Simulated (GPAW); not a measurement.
## TaO2 (P4_2/mnm): the O K absorption edge

Aim: the near-edge shape at the O K edge of TaO2 (P4_2/mnm), and what the core hole does to it.

Main program and level: GPAW 26.7.0; X-ray absorption from dipole matrix elements to empty bands, plane-wave PAW LDA, without spin-orbit coupling.

Most raw output is cut from this account.

## Step 1: The starting structure

Symmetry: P4_2/mnm, No. 136, tetragonal system. Conventional cell: a = 5.007 Å, b = 5.007 Å, c = 2.876 Å, α = 90.00°, β = 90.00°, γ = 90.00°. Nearest to Ta lie 6 O at 2.02 to 2.09 Å. O has 3 Ta at 2.02 to 2.09 Å nearest. Farther neighbours and most contacts between anions are not listed.

Coordinates:

```cif
data_structure
_symmetry_space_group_name_H-M 'P4_2/mnm'
_symmetry_Int_Tables_number 136
_cell_length_a 5.0071
_cell_length_b 5.0071
_cell_length_c 2.8761
_cell_angle_alpha 90.000
_cell_angle_beta 90.000
_cell_angle_gamma 90.000
_cell_volume 72.11
loop_
_atom_site_label
_atom_site_type_symbol
_atom_site_symmetry_multiplicity
_atom_site_Wyckoff_symbol
_atom_site_fract_x
_atom_site_fract_y
_atom_site_fract_z
_atom_site_occupancy
Ta1 Ta 2 b 0.50000 0.50000 0.00000 1
O1 O 4 f 0.78528 0.78528 0.00000 1
```

## Step 2: The field without a hole

The ground state comes first: it tells whether the system has a gap, which decides how the excited electron is treated.

File scf.py:

```python
import numpy as np
from ase import Atoms
from ase.parallel import parprint, paropen
from gpaw import GPAW, PW, FermiDirac, Mixer, MixerDif, setup_paths
from gpaw.test import gen
setup_paths.insert(0, '.')
gen('O', name='nch1s', xcname='LDA', corehole=(1, 0, 0), write_xml=True)
from gpaw.mpi import world
world.barrier()

atoms = Atoms('Ta2O4',
    cell=[[5.007146, 0, 0],
     [0, 5.007146, 0],
     [0, 0, 2.876101]],
    scaled_positions=[[0.5, 0.5, 0],
     [0, 0, 0.5],
     [0.785276, 0.785276, 0],
     [0.214724, 0.214724, 0],
     [0.285276, 0.714724, 0.5],
     [0.714724, 0.285276, 0.5]],
    pbc=True)
atoms.calc = calc = GPAW(legacy_gpaw=True, mode=PW(500), xc='LDA', setups={2: 'nch1s'},
    kpts={'size': (5, 5, 9), 'gamma': True}, occupations=FermiDirac(0.05),
    charge=0, mixer=Mixer(0.1, 5, 50), maxiter=150,
    convergence={'density': 0.0001}, txt='scf.txt')
energy = atoms.get_potential_energy() + calc.get_reference_energy()
ef = calc.get_fermi_level()
out = dict(energy=energy, fermi=ef, forces=atoms.get_forces().tolist())
parprint(f'all-electron energy {energy:.4f} eV, Fermi level {ef:.4f} eV')
ev = np.array([[calc.get_eigenvalues(k, s) for k in range(len(calc.get_ibz_k_points()))] for s in range(calc.get_number_of_spins())])
out['homo'], out['lumo'], out['counts'] = ev[ev < ef].max(), ev[ev > ef].min(), sorted(set((ev < ef).sum((0, 2)).tolist()))
out['filled'] = (ev[:, 0] < ef).sum(1).tolist()
import json
with paropen('out.json', 'w') as f:
    json.dump(out, f)
```

Launch:

```console
$ OMP_NUM_THREADS=1 mpirun -n 4 gpaw python scf.py
```

It took 14 s on 4 MPI ranks of Arm Neoverse V2, shared host; peak memory 0.21 GiB; 56 s of CPU time.

The mesh shows no gap, so the system is treated as a metal and the core electron is put at the Fermi level (neutral cell).

## Step 3: Spectrum without a core hole, O atom 3

Without a hole the spectrum is the empty density of states of the right symmetry on the absorber, weighted by matrix elements. It needs only the small cell and serves as the baseline. The data set with a hole of occupation 0 only carries the core orbital.

The absorber has 1 Ta at 2.02 Å and 2 Ta at 2.09 Å (distorted trigonal planar, site symmetry m2m).

File xas.py:

```python
import numpy as np
from ase import Atoms
from ase.parallel import parprint, paropen
from gpaw import GPAW, PW, FermiDirac, Mixer, MixerDif, setup_paths
from gpaw.test import gen
setup_paths.insert(0, '.')
gen('O', name='nch1s', xcname='LDA', corehole=(1, 0, 0), write_xml=True)
from gpaw.mpi import world
world.barrier()

atoms = Atoms('Ta2O4',
    cell=[[5.007146, 0, 0],
     [0, 5.007146, 0],
     [0, 0, 2.876101]],
    scaled_positions=[[0.5, 0.5, 0],
     [0, 0, 0.5],
     [0.785276, 0.785276, 0],
     [0.214724, 0.214724, 0],
     [0.285276, 0.714724, 0.5],
     [0.714724, 0.285276, 0.5]],
    pbc=True)
atoms.calc = calc = GPAW(legacy_gpaw=True, mode=PW(500), xc='LDA', setups={2: 'nch1s'},
    kpts={'size': (7, 7, 12), 'gamma': True}, occupations=FermiDirac(0.1),
    charge=0, mixer=Mixer(0.1, 5, 50), maxiter=150,
    convergence={'density': 0.0001}, txt='scf.txt')
energy = atoms.get_potential_energy() + calc.get_reference_energy()
ef = calc.get_fermi_level()
out = dict(energy=energy, fermi=ef, forces=atoms.get_forces().tolist())
parprint(f'all-electron energy {energy:.4f} eV, Fermi level {ef:.4f} eV')
ev = np.array([[calc.get_eigenvalues(k, s) for k in range(len(calc.get_ibz_k_points()))] for s in range(calc.get_number_of_spins())])
out['homo'], out['lumo'], out['counts'] = ev[ev < ef].max(), ev[ev > ef].min(), sorted(set((ev < ef).sum((0, 2)).tolist()))
out['filled'] = (ev[:, 0] < ef).sum(1).tolist()

from ase.units import Ha
from gpaw.xas import dipole_matrix_elements
nb = int(calc.get_number_of_electrons() / 2) + 56
top, nb = nb, nb + 8 + nb // 12
nscf = calc.fixed_density(kpts={'size': (6, 6, 11), 'gamma': True}, nbands=nb,
    convergence={'bands': top, 'eigenstates': 1e-5}, maxiter=60, txt='nscf.txt')
cell = atoms.cell.array
ops = [cell.T @ U.T @ np.linalg.inv(cell.T) for U in nscf.wfs.kd.symmetry.op_scc]
E = np.arange(-25, 34, 0.1)
fwhm = np.interp(E, [4, 25], [0.9, 3.5])
Y, X, zero, highest = 0, 0, 1e9, 1e9
for spin in range(nscf.get_number_of_spins()):
    wfs = nscf.wfs
    A = dipole_matrix_elements(wfs.setups[2])
    eps = np.zeros((wfs.kd.nibzkpts, nb))
    d = np.zeros((3, A.shape[1], wfs.kd.nibzkpts, nb), complex)
    for kpt in wfs.kpt_u:
        if kpt.s == spin and 2 in kpt.P_ani:
            eps[kpt.k] = kpt.eps_n * Ha
            d[:, :, kpt.k] = (kpt.weight * wfs.nspins / 2) ** 0.5 * np.inner(A, kpt.P_ani[2])
    world.sum(eps)
    world.sum(d)
    T = np.einsum('amkn,bmkn->abkn', d, d.conj()).real
    T = sum(np.einsum('ai,ijkn,bj->abkn', R, T, R) for R in ops) / len(ops)
    empty = eps > ef
    zero, highest = min(zero, eps[empty].min()), min(highest, eps[:, top - 1].min())
    lines = [(eps, T, empty)] if spin == 0 else lines + [(eps, T, empty)]
for eps, T, empty in lines:
    f = np.einsum('aakn->akn', T).reshape(3, -1)
    x = eps.ravel() - zero
    w = np.interp(x, E, fwhm) / 2.35482
    g = np.exp(-0.5 * ((E[:, None] - x) / w) ** 2) / (w * (2 * np.pi) ** 0.5)
    Y = Y + (f * empty.ravel()) @ g.T
    X = X + (f * ~empty.ravel()) @ g.T
out.update(E=E.round(2).tolist(), xas=Y.tolist(), xes=X.tolist(), zero=zero, valid=highest - zero, nk=len(eps), nb=nb)
for i in range(0, len(E), 10):
    parprint(f'{E[i]:7.2f}', *(f'{v:10.3e}' for v in Y[:, i]))
import json
with paropen('out.json', 'w') as f:
    json.dump(out, f)
```

Launch:

```console
$ OMP_NUM_THREADS=1 mpirun -n 4 gpaw python xas.py
```

Wall time 76 s (4 MPI ranks); peak memory 0.38 GiB.

The O K spectrum, O atom 3, no core hole (energy from the lowest empty level; intensity scaled to a mean of 1 over the first 20 eV; polarised curves are means over the symmetry-equivalent atoms):

```csv
E (eV),isotropic,ε ⊥ c,ε ∥ c
-2.00,0.00,0.00,0.00
-1.25,0.00,0.00,0.00
-0.50,0.10,0.10,0.09
0.25,0.61,0.64,0.56
1.00,0.88,0.93,0.79
1.75,1.42,1.72,0.80
2.50,1.34,1.66,0.69
3.25,0.58,0.70,0.36
4.00,0.60,0.37,1.06
4.75,0.97,0.57,1.79
5.50,1.52,0.82,2.92
6.25,1.37,1.02,2.07
7.00,1.48,1.54,1.36
7.75,1.76,2.01,1.24
8.50,1.60,1.89,1.02
9.25,1.42,1.72,0.81
10.00,1.36,1.68,0.72
10.75,1.48,1.73,0.97
11.50,1.52,1.51,1.55
12.25,1.33,1.06,1.85
13.00,1.05,0.78,1.60
13.75,0.80,0.66,1.09
14.50,0.61,0.56,0.69
15.25,0.46,0.44,0.48
16.00,0.36,0.36,0.37
16.75,0.33,0.33,0.32
17.50,0.35,0.36,0.33
18.25,0.43,0.45,0.40
19.00,0.55,0.55,0.54
19.75,0.64,0.62,0.67
20.50,0.67,0.64,0.71
21.25,0.63,0.62,0.64
22.00,0.56,0.58,0.52
22.75,0.49,0.54,0.38
23.50,0.44,0.51,0.29
24.25,0.41,0.49,0.26
25.00,0.40,0.47,0.28
25.75,0.41,0.45,0.33
26.50,0.45,0.47,0.42
27.25,0.53,0.52,0.53
28.00,0.61,0.60,0.64
28.75,0.69,0.67,0.75
29.50,0.76,0.73,0.83
30.25,0.83,0.80,0.90
31.00,0.93,0.91,0.97
31.75,1.06,1.06,1.05
```

Main maxima below 24 eV (height): 2.1 eV (1.52), 5.7 eV (1.54), 7.8 eV (1.76), 11.3 eV (1.54) and 20.4 eV (0.67). A K edge sees empty p states; the first features are O p mixed into the empty d states of the Ta neighbours, and the broad ones above probably into the cations' higher empty bands.

The same matrix elements for filled bands give the O K emission of O atom 3 (ground-state approximation; energy from the lowest empty level, largest value 1):

| E (eV) | emission |
| --- | --- |
| -24.00 | 0.00 |
| -23.25 | 0.00 |
| -22.50 | 0.00 |
| -21.75 | 0.00 |
| -21.00 | 0.00 |
| -20.25 | 0.00 |
| -19.50 | 0.00 |
| -18.75 | 0.00 |
| -18.00 | 0.00 |
| -17.25 | 0.00 |
| -16.50 | 0.00 |
| -15.75 | 0.00 |
| -15.00 | 0.00 |
| -14.25 | 0.00 |
| -13.50 | 0.00 |
| -12.75 | 0.00 |
| -12.00 | 0.00 |
| -11.25 | 0.00 |
| -10.50 | 0.00 |
| -9.75 | 0.00 |
| -9.00 | 0.08 |
| -8.25 | 0.42 |
| -7.50 | 0.59 |
| -6.75 | 0.60 |
| -6.00 | 0.70 |
| -5.25 | 0.95 |
| -4.50 | 1.00 |
| -3.75 | 0.68 |
| -3.00 | 0.11 |
| -2.25 | 0.00 |
| -1.50 | 0.02 |
| -0.75 | 0.05 |
| 0.00 | 0.03 |
| 0.75 | 0.00 |
| 1.50 | 0.00 |
| 2.25 | 0.00 |
| 3.00 | 0.00 |

Emission maxima: -4.6 eV (1.00).

## Step 4: Supercell without a hole, the energy reference

The photon energy needs a difference of total energies, so the cell and mesh of the coming hole run are first run without a hole.

Changes to scf.py since step 2:

```diff
@@ -10,15 +10,33 @@
 
-atoms = Atoms('Ta2O4',
-    cell=[[5.007146, 0, 0],
-     [0, 5.007146, 0],
-     [0, 0, 2.876101]],
-    scaled_positions=[[0.5, 0.5, 0],
-     [0, 0, 0.5],
-     [0.785276, 0.785276, 0],
-     [0.214724, 0.214724, 0],
-     [0.285276, 0.714724, 0.5],
-     [0.714724, 0.285276, 0.5]],
+atoms = Atoms('Ta8O16',
+    cell=[[-5.007146, 5.007146, 0],
+     [-5.007146, -5.007146, 0],
+     [5.007146, 0, 5.752202]],
+    scaled_positions=[[0, 0.5, 0],
+     [0.5, 0, 0],
+     [0.25, 0.75, 0.5],
+     [0.75, 0.25, 0.5],
+     [0.125, 0.125, 0.25],
+     [0.625, 0.625, 0.25],
+     [0.375, 0.375, 0.75],
+     [0.875, 0.875, 0.75],
+     [0, 0.214724, 0],
+     [0.5, 0.714724, 0],
+     [0.25, 0.464724, 0.5],
+     [0.75, 0.964724, 0.5],
+     [0, 0.785276, 0],
+     [0.5, 0.285276, 0],
+     [0.25, 0.035276, 0.5],
+     [0.75, 0.535276, 0.5],
+     [0.339724, 0.625, 0.25],
+     [0.839724, 0.125, 0.25],
+     [0.589724, 0.875, 0.75],
+     [0.089724, 0.375, 0.75],
+     [0.910276, 0.625, 0.25],
+     [0.410276, 0.125, 0.25],
+     [0.160276, 0.875, 0.75],
+     [0.660276, 0.375, 0.75]],
     pbc=True)
-atoms.calc = calc = GPAW(legacy_gpaw=True, mode=PW(500), xc='LDA', setups={2: 'nch1s'},
-    kpts={'size': (5, 5, 9), 'gamma': True}, occupations=FermiDirac(0.05),
+atoms.calc = calc = GPAW(legacy_gpaw=True, mode=PW(500), xc='LDA', setups={8: 'nch1s'},
+    kpts={'size': (4, 4, 4), 'gamma': True}, occupations=FermiDirac(0.1),
     charge=0, mixer=Mixer(0.1, 5, 50), maxiter=150,
```

Launch:

```console
$ OMP_NUM_THREADS=1 mpirun -n 4 gpaw python scf.py
```

Run time: 3.5 min. Hardware: 4 MPI ranks; peak memory 0.53 GiB; 14 min of CPU time.

Reference energy: -3424065.442 eV with the cores included.

## Step 5: Spectrum with XCH, O atom 3

The holes are 7.1 Å apart. In GPAW the data set carries the hole's charge, so charge=0 means a charged cell and charge=-1 a neutral one. The excited electron is kept in the cell, where it fills the lowest empty states and screens the hole. After the field has converged, empty bands are computed with the density fixed and the dipole matrix elements are summed.

File xas.py:

```python
import numpy as np
from ase import Atoms
from ase.parallel import parprint, paropen
from gpaw import GPAW, PW, FermiDirac, Mixer, MixerDif, setup_paths
from gpaw.test import gen
setup_paths.insert(0, '.')
gen('O', name='fch1s', xcname='LDA', corehole=(1, 0, 1), write_xml=True)
from gpaw.mpi import world
world.barrier()

atoms = Atoms('Ta8O16',
    cell=[[-5.007146, 5.007146, 0],
     [-5.007146, -5.007146, 0],
     [5.007146, 0, 5.752202]],
    scaled_positions=[[0, 0.5, 0],
     [0.5, 0, 0],
     [0.25, 0.75, 0.5],
     [0.75, 0.25, 0.5],
     [0.125, 0.125, 0.25],
     [0.625, 0.625, 0.25],
     [0.375, 0.375, 0.75],
     [0.875, 0.875, 0.75],
     [0, 0.214724, 0],
     [0.5, 0.714724, 0],
     [0.25, 0.464724, 0.5],
     [0.75, 0.964724, 0.5],
     [0, 0.785276, 0],
     [0.5, 0.285276, 0],
     [0.25, 0.035276, 0.5],
     [0.75, 0.535276, 0.5],
     [0.339724, 0.625, 0.25],
     [0.839724, 0.125, 0.25],
     [0.589724, 0.875, 0.75],
     [0.089724, 0.375, 0.75],
     [0.910276, 0.625, 0.25],
     [0.410276, 0.125, 0.25],
     [0.160276, 0.875, 0.75],
     [0.660276, 0.375, 0.75]],
    pbc=True)
atoms.calc = calc = GPAW(legacy_gpaw=True, mode=PW(500), xc='LDA', setups={8: 'fch1s'},
    kpts={'size': (4, 4, 4), 'gamma': True}, occupations=FermiDirac(0.1),
    charge=-1, mixer=Mixer(0.1, 5, 50), maxiter=150,
    convergence={'density': 0.0001}, txt='scf.txt')
energy = atoms.get_potential_energy() + calc.get_reference_energy()
ef = calc.get_fermi_level()
out = dict(energy=energy, fermi=ef, forces=atoms.get_forces().tolist())
parprint(f'all-electron energy {energy:.4f} eV, Fermi level {ef:.4f} eV')
ev = np.array([[calc.get_eigenvalues(k, s) for k in range(len(calc.get_ibz_k_points()))] for s in range(calc.get_number_of_spins())])
out['homo'], out['lumo'], out['counts'] = ev[ev < ef].max(), ev[ev > ef].min(), sorted(set((ev < ef).sum((0, 2)).tolist()))
out['filled'] = (ev[:, 0] < ef).sum(1).tolist()

from ase.units import Ha
from gpaw.xas import dipole_matrix_elements
nb = int(calc.get_number_of_electrons() / 2) + 214
top, nb = nb, nb + 8 + nb // 12
nscf = calc.fixed_density(kpts={'size': (6, 6, 6), 'gamma': True}, nbands=nb,
    convergence={'bands': top, 'eigenstates': 1e-5}, maxiter=60, txt='nscf.txt')
cell = atoms.cell.array
ops = [cell.T @ U.T @ np.linalg.inv(cell.T) for U in nscf.wfs.kd.symmetry.op_scc]
E = np.arange(-6, 34, 0.1)
fwhm = np.interp(E, [4, 25], [0.9, 3.5])
Y, X, zero, highest = 0, 0, 1e9, 1e9
for spin in range(nscf.get_number_of_spins()):
    wfs = nscf.wfs
    A = dipole_matrix_elements(wfs.setups[8])
    eps = np.zeros((wfs.kd.nibzkpts, nb))
    d = np.zeros((3, A.shape[1], wfs.kd.nibzkpts, nb), complex)
    for kpt in wfs.kpt_u:
        if kpt.s == spin and 8 in kpt.P_ani:
            eps[kpt.k] = kpt.eps_n * Ha
            d[:, :, kpt.k] = (kpt.weight * wfs.nspins / 2) ** 0.5 * np.inner(A, kpt.P_ani[8])
    world.sum(eps)
    world.sum(d)
    T = np.einsum('amkn,bmkn->abkn', d, d.conj()).real
    T = sum(np.einsum('ai,ijkn,bj->abkn', R, T, R) for R in ops) / len(ops)
    empty = eps > ef
    zero, highest = min(zero, eps[empty].min()), min(highest, eps[:, top - 1].min())
    lines = [(eps, T, empty)] if spin == 0 else lines + [(eps, T, empty)]
for eps, T, empty in lines:
    f = np.einsum('aakn->akn', T).reshape(3, -1)
    x = eps.ravel() - zero
    w = np.interp(x, E, fwhm) / 2.35482
    g = np.exp(-0.5 * ((E[:, None] - x) / w) ** 2) / (w * (2 * np.pi) ** 0.5)
    Y = Y + (f * empty.ravel()) @ g.T
    X = X + (f * ~empty.ravel()) @ g.T
out.update(E=E.round(2).tolist(), xas=Y.tolist(), xes=X.tolist(), zero=zero, valid=highest - zero, nk=len(eps), nb=nb)
for i in range(0, len(E), 10):
    parprint(f'{E[i]:7.2f}', *(f'{v:10.3e}' for v in Y[:, i]))
import json
with paropen('out.json', 'w') as f:
    json.dump(out, f)
```

Launch:

```console
$ OMP_NUM_THREADS=1 mpirun -n 4 gpaw python xas.py
```

Elapsed: 21 min, on 4 MPI ranks; peak memory 1.4 GiB.

The O K spectrum, O atom 3, excited-electron core hole (neutral cell) (energy from the lowest empty level; intensity scaled to a mean of 1 over the first 20 eV; polarised curves are means over the symmetry-equivalent atoms):

| E (eV) | isotropic | ε ⊥ c | ε ∥ c |
| --- | --- | --- | --- |
| -2.0 | 0.00 | 0.00 | 0.00 |
| -1.5 | 0.00 | 0.00 | 0.00 |
| -1.0 | 0.00 | 0.00 | 0.00 |
| -0.5 | 0.08 | 0.09 | 0.07 |
| 0.0 | 0.47 | 0.51 | 0.39 |
| 0.5 | 0.89 | 0.98 | 0.70 |
| 1.0 | 1.26 | 1.44 | 0.89 |
| 1.5 | 1.37 | 1.56 | 0.97 |
| 2.0 | 0.94 | 0.98 | 0.86 |
| 2.5 | 0.62 | 0.59 | 0.66 |
| 3.0 | 0.50 | 0.38 | 0.74 |
| 3.5 | 0.75 | 0.37 | 1.50 |
| 4.0 | 1.28 | 0.63 | 2.59 |
| 4.5 | 1.92 | 1.28 | 3.20 |
| 5.0 | 2.24 | 1.80 | 3.10 |
| 5.5 | 1.93 | 1.88 | 2.02 |
| 6.0 | 1.82 | 2.12 | 1.22 |
| 6.5 | 2.01 | 2.49 | 1.05 |
| 7.0 | 1.95 | 2.44 | 0.97 |
| 7.5 | 1.68 | 2.04 | 0.95 |
| 8.0 | 1.36 | 1.58 | 0.90 |
| 8.5 | 1.18 | 1.35 | 0.83 |
| 9.0 | 1.12 | 1.29 | 0.79 |
| 9.5 | 1.10 | 1.24 | 0.81 |
| 10.0 | 1.13 | 1.21 | 0.96 |
| 10.5 | 1.20 | 1.16 | 1.26 |
| 11.0 | 1.21 | 1.03 | 1.57 |
| 11.5 | 1.11 | 0.84 | 1.66 |
| 12.0 | 0.94 | 0.66 | 1.50 |
| 12.5 | 0.78 | 0.56 | 1.21 |
| 13.0 | 0.65 | 0.52 | 0.91 |
| 13.5 | 0.56 | 0.50 | 0.67 |
| 14.0 | 0.48 | 0.48 | 0.50 |
| 14.5 | 0.42 | 0.43 | 0.40 |
| 15.0 | 0.38 | 0.39 | 0.35 |
| 15.5 | 0.35 | 0.36 | 0.32 |
| 16.0 | 0.34 | 0.35 | 0.31 |
| 16.5 | 0.35 | 0.37 | 0.31 |
| 17.0 | 0.38 | 0.41 | 0.33 |
| 17.5 | 0.45 | 0.48 | 0.38 |
| 18.0 | 0.53 | 0.57 | 0.47 |
| 18.5 | 0.63 | 0.66 | 0.58 |
| 19.0 | 0.71 | 0.72 | 0.69 |
| 19.5 | 0.76 | 0.76 | 0.77 |
| 20.0 | 0.78 | 0.76 | 0.80 |
| 20.5 | 0.75 | 0.74 | 0.77 |
| 21.0 | 0.71 | 0.71 | 0.70 |
| 21.5 | 0.65 | 0.67 | 0.61 |
| 22.0 | 0.60 | 0.64 | 0.51 |
| 22.5 | 0.55 | 0.62 | 0.42 |
| 23.0 | 0.52 | 0.60 | 0.36 |
| 23.5 | 0.51 | 0.59 | 0.34 |
| 24.0 | 0.50 | 0.58 | 0.34 |
| 24.5 | 0.51 | 0.58 | 0.38 |
| 25.0 | 0.53 | 0.58 | 0.43 |
| 25.5 | 0.57 | 0.60 | 0.52 |
| 26.0 | 0.63 | 0.64 | 0.62 |
| 26.5 | 0.71 | 0.70 | 0.73 |
| 27.0 | 0.80 | 0.77 | 0.85 |
| 27.5 | 0.89 | 0.84 | 0.97 |
| 28.0 | 0.97 | 0.91 | 1.08 |
| 28.5 | 1.05 | 0.98 | 1.18 |
| 29.0 | 1.12 | 1.05 | 1.25 |
| 29.5 | 1.18 | 1.13 | 1.30 |
| 30.0 | 1.26 | 1.21 | 1.34 |
| 30.5 | 1.33 | 1.31 | 1.38 |
| 31.0 | 1.41 | 1.41 | 1.41 |
| 31.5 | 1.48 | 1.50 | 1.44 |
| 32.0 | 1.51 | 1.54 | 1.46 |

Main maxima below 24 eV (height): 1.3 eV (1.41), 5.0 eV (2.24), 6.6 eV (2.03), 10.8 eV (1.22) and 19.9 eV (0.78). 

The total-energy difference is 535.15 eV. One term is added: -8.83 eV, since the hole is spin-paired here and a spin-polarised one costs that much less in the free atom (computed apart). The photon energy is then 526.32 eV. The functional leaves an error in such absolute values: in the free atom LDA prices this hole 4.1 eV below PBE (computed apart), and PBE is itself good to a few eV.

## Step 6: Excitation energy, O atom 3

With the excited electron kept in the cell the system stays neutral, and the energy difference is an excitation energy by itself. In a small cell that electron takes up a good share of the lowest empty band, or all of one, which shifts the value from the true onset. Here the hole and the electron are spin-polarised, as in the real final state.

Changed against the first core-hole run: core hole from spin-paired to spin-polarised.

Changes to scf.py since step 4:

```diff
@@ -6,3 +6,3 @@
 setup_paths.insert(0, '.')
-gen('O', name='nch1s', xcname='LDA', corehole=(1, 0, 0), write_xml=True)
+gen('O', name='fch1s', xcname='LDA', corehole=(1, 0, 1), write_xml=True)
 from gpaw.mpi import world
@@ -38,6 +38,7 @@
      [0.660276, 0.375, 0.75]],
+    magmoms=[0.0, 0.0, 0.0, 0.0, 0.0, 0.0, 0.0, 0.0, 1.0, 0.0, 0.0, 0.0, 0.0, 0.0, 0.0, 0.0, 0.0, 0.0, 0.0, 0.0, 0.0, 0.0, 0.0, 0.0],
     pbc=True)
-atoms.calc = calc = GPAW(legacy_gpaw=True, mode=PW(500), xc='LDA', setups={8: 'nch1s'},
+atoms.calc = calc = GPAW(legacy_gpaw=True, mode=PW(500), xc='LDA', setups={8: 'fch1s'},
     kpts={'size': (4, 4, 4), 'gamma': True}, occupations=FermiDirac(0.1),
-    charge=0, mixer=Mixer(0.1, 5, 50), maxiter=150,
+    charge=-1, mixer=MixerDif(0.1, 5, 50), maxiter=150,
     convergence={'density': 0.0001}, txt='scf.txt')
@@ -45,3 +46,3 @@
 ef = calc.get_fermi_level()
-out = dict(energy=energy, fermi=ef, forces=atoms.get_forces().tolist())
+out = dict(energy=energy, fermi=ef, forces=atoms.get_forces().tolist(), magmoms=atoms.get_magnetic_moments().tolist())
 parprint(f'all-electron energy {energy:.4f} eV, Fermi level {ef:.4f} eV')
```

Launch:

```console
$ OMP_NUM_THREADS=1 mpirun -n 4 gpaw python scf.py
```

Wall time 6.3 min (4 MPI ranks); peak memory 0.89 GiB; 25 min of CPU time.

The total-energy difference is 526.22 eV.

[end of part 1 of 2]

[Logs are printed without paths, hosts, clocks, repeated set-up lines and the standing remarks that a program may print on its own settings, such as how far it seeks lower states.]

[Hosts, paths, dates, database ids (printed as entryN), source tags and the programs' standing remarks are cut or masked in the printed files.]

[Lists of maxima count a maximum above −3 eV only where it reaches 4 % of the highest in the window and stands out from its surroundings by 2 % of it (1.5 % where it reaches 55 %); shoulders and weaker maxima are passed over, and of the rest the first, up to two pre-edge ones and the few strongest are named.]
